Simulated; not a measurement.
# GeH2 (model cell, started as rutile), mode at q = (0, 0, -0.5) of 828.5i cm⁻¹, pattern of space group no. 63: energy from the parent against largest atomic shift, fitted and tested on a withheld row

System: GeH2 (model cell, started as rutile), mode at q = (0, 0, -0.5) of 828.5i cm⁻¹, pattern of space group no. 63, 4 Ge and 8 H in the cell. Cell as run: a = 4.316, b = 4.316, c = 6.500 Å, angles 90.0, 90.0, 90.0°, 12 atoms. From the study “GeH2 (model cell, started as rutile): a soft mode frozen in”.

Method: DFT PBEsol, scalar-relativistic, plane waves, PAW. Settings shared by all rows: cutoff 420 eV, Methfessel-Paxton occupations, smearing width 0.15 eV. Each path keeps the symmetry of its pattern, so a lower phase may lie along a pattern not tried. The q mesh stands for a supercell only 6.5 Å across, so branches between the solved wavevectors are rough. The starting cell was built on a prototype and not taken from a measurement, so the phase need not exist.

Computed values, one withheld:

```tsv
largest atomic shift (Å)	energy from the parent (meV/atom)
0	0.00
0.04	-0.71
0.08	-2.92
0.14	-8.55
0.22	-17.45
0.32	?
0.45	-24.68
0.6	12.09
```

Q: Choose a law, fit it, and give the withheld energy from the parent (largest atomic shift = 0.32 Å).

**Law.** Measured from the parent, where it is zero, the energy is expanded in even powers of the amplitude, as for a mode whose two signs are alike. In symbols, E = c2 u² + c4 u⁴ + c6 u⁶, with energy from the parent in meV/atom.

**Fit.** Least squares on 6 rows gives c2 = -458.956, c4 = 2046.51 and c6 = -1884.33.

```tsv
largest atomic shift (Å)	computed	fit	computed − fit
0.04	-0.71	-0.729	0.019
0.08	-2.92	-2.854	-0.066
0.14	-8.55	-8.224	-0.326
0.22	-17.45	-17.633	0.183
0.45	-24.68	-24.666	-0.014
0.6	12.09	12.088	0.002
```

The quadratic term is negative, so the parent is unstable along this mode; the fit's minimum lies at u = 0.372 Å, 29.3 meV/atom down.

**Prediction.** At largest atomic shift = 0.32 Å the law predicts -27.561 meV/atom. The computed value is -26.20 meV/atom, 1.361 above the prediction (4.9 % of it). The row lies between fitted rows, so this is an interpolation. The miss is 8.8 times the rms residual of the fit, 0.155.

So the prediction fails: the law follows the fitted rows but not this one.

Measured cost of this study's runs, whether or not they are used above (PBEsol, GeH2, cutoff 420 eV), all on 8 threads of Arm Neoverse V2, shared host:

| run | atoms | k-mesh | q-mesh | runs | wall time |
| --- | --- | --- | --- | --- | --- |
| SCF | 6 | 4×4×6 | – | 1 | 0.73 s |
| cell relaxation | 6 | 4×4×6 | – | 1 | 5.7 s |
| cell relaxation | 6 | 8×8×10 | – | 2 | 4.3 to 6.3 s each |
| SCF | 6 | 8×8×10 | – | 1 | 1.9 s |
| DFPT phonons | 6 | 8×8×10 | 2×2×2 | 1 | 88 s |
| SCF | 12 | 8×8×6 | – | 8 | 2.4 to 4.3 s each |

[Logs are printed without paths, hosts, clocks, repeated set-up lines and the standing remarks that a program may print on its own settings, such as how far it seeks lower states.]

[Hosts, paths, dates, database ids (printed as entryN), source tags and the programs' standing remarks are cut or masked in the printed files.]
